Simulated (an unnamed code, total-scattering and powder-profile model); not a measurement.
# Local structure from G(r)

The sample is crystalline HAuS2. Simulated PDF in the usual small-box form: Gaussian pair peaks weighted by bi bj/⟨b⟩² (atomic numbers for X-rays), the baseline −4πρ₀r, resolution damping and a Fourier cut at Qmax. Settings: X-ray weights (bi = Z), Uiso Au 0.0029, S 0.0045, H 0.007 Å², Qmax 27 Å⁻¹, Qdamp 0.045 Å⁻¹, Qbroad 0 Å⁻¹, δ₂ 2.5 Å², r up to 10.0 Å.

r in Å, G in Å⁻²: 1.00 -0.6, 1.20 -0.7, 1.40 -0.6, 1.60 -0.8, 1.80 -0.9, 2.00 -1.2, 2.20 -1.3, 2.40 5.8, 2.60 -1.6, 2.80 -1.6, 3.00 -1.5, 3.20 -1.4, 3.40 -0.6, 3.60 3.7, 3.80 -1.4, 4.00 -1.8, 4.20 -2.3, 4.40 -1.4, 4.60 0.4, 4.80 -1.2, 5.00 -1.7, 5.20 -1.1, 5.40 9.2, 5.60 1.1, 5.80 -2.1, 6.00 -2.4, 6.20 3.4, 6.40 2.7, 6.60 -0.2, 6.80 0.5, 7.00 0.6, 7.20 -1.9, 7.40 3.0, 7.60 -2.4, 7.80 -2.0, 8.00 1.1, 8.20 -2.9, 8.40 -2.4, 8.60 -1.9, 8.80 1.6, 9.00 1.2, 9.20 -3.3, 9.40 0.7, 9.60 -1.0, 9.80 3.1, 10.00 -3.2

**Question.** Assign the peaks at low r and give the coordination.

| maximum (Å) | G (Å⁻²) | heaviest pairs near it |
| --- | --- | --- |
| 2.37 | 6.2 | Au–S 2.357 to 2.394 Å, 4 per Au on average |
| 3.54 | 5.0 | Au–Au 3.537 Å, 2 per Au on average |

Weights bi bj/⟨b⟩² an atom pair: Au–Au 7.96, Au–S 1.61, Au–H 0.10, S–S 0.33, S–H 0.02, H–H 0.00.

Further pairs under 3.3 Å, not among the heaviest above: S–H 1.409 Å, 0.5 per S; S–H 2.198 Å, 0.5 per S; Au–H 2.953 Å, 2 per Au; S–S 3.171 Å, 1 per S.

Below the shortest distance G follows −4πρ₀r with ρ₀ = 0.0436 Å⁻³, a slope of -0.548 Å⁻³. The cut at Qmax adds ripples of period 2π/Qmax = 0.23 Å.

The structure:

Space group Pmn2_1 (no. 31), a = 3.5366 Å, b = 9.5921 Å, c = 5.4113 Å.

```
site  atom    x       y       z
  2a    Au    0  0.7729  0.2806
  2a     S    0  0.1249  0.0045
  2a     S    0  0.3368  0.5547
  2a     H  1/2  0.7505  0.8453
```

The structure is made up (other elements in a known structure type) and was relaxed with DFT (PBE) in that symmetry; it need not be stable.

Run time: 30 s on 4 threads of Intel Xeon Platinum 8559C (Emerald Rapids), shared host (unnamed code, cell relaxation, PBE, HAuS2, 8 atoms, k-mesh 7×3×5, cutoff 420 eV).

[Logs are printed without paths, hosts, clocks, repeated set-up lines and the standing remarks that a program may print on its own settings, such as how far it seeks lower states.]

[A formula made up here can match a known compound.]
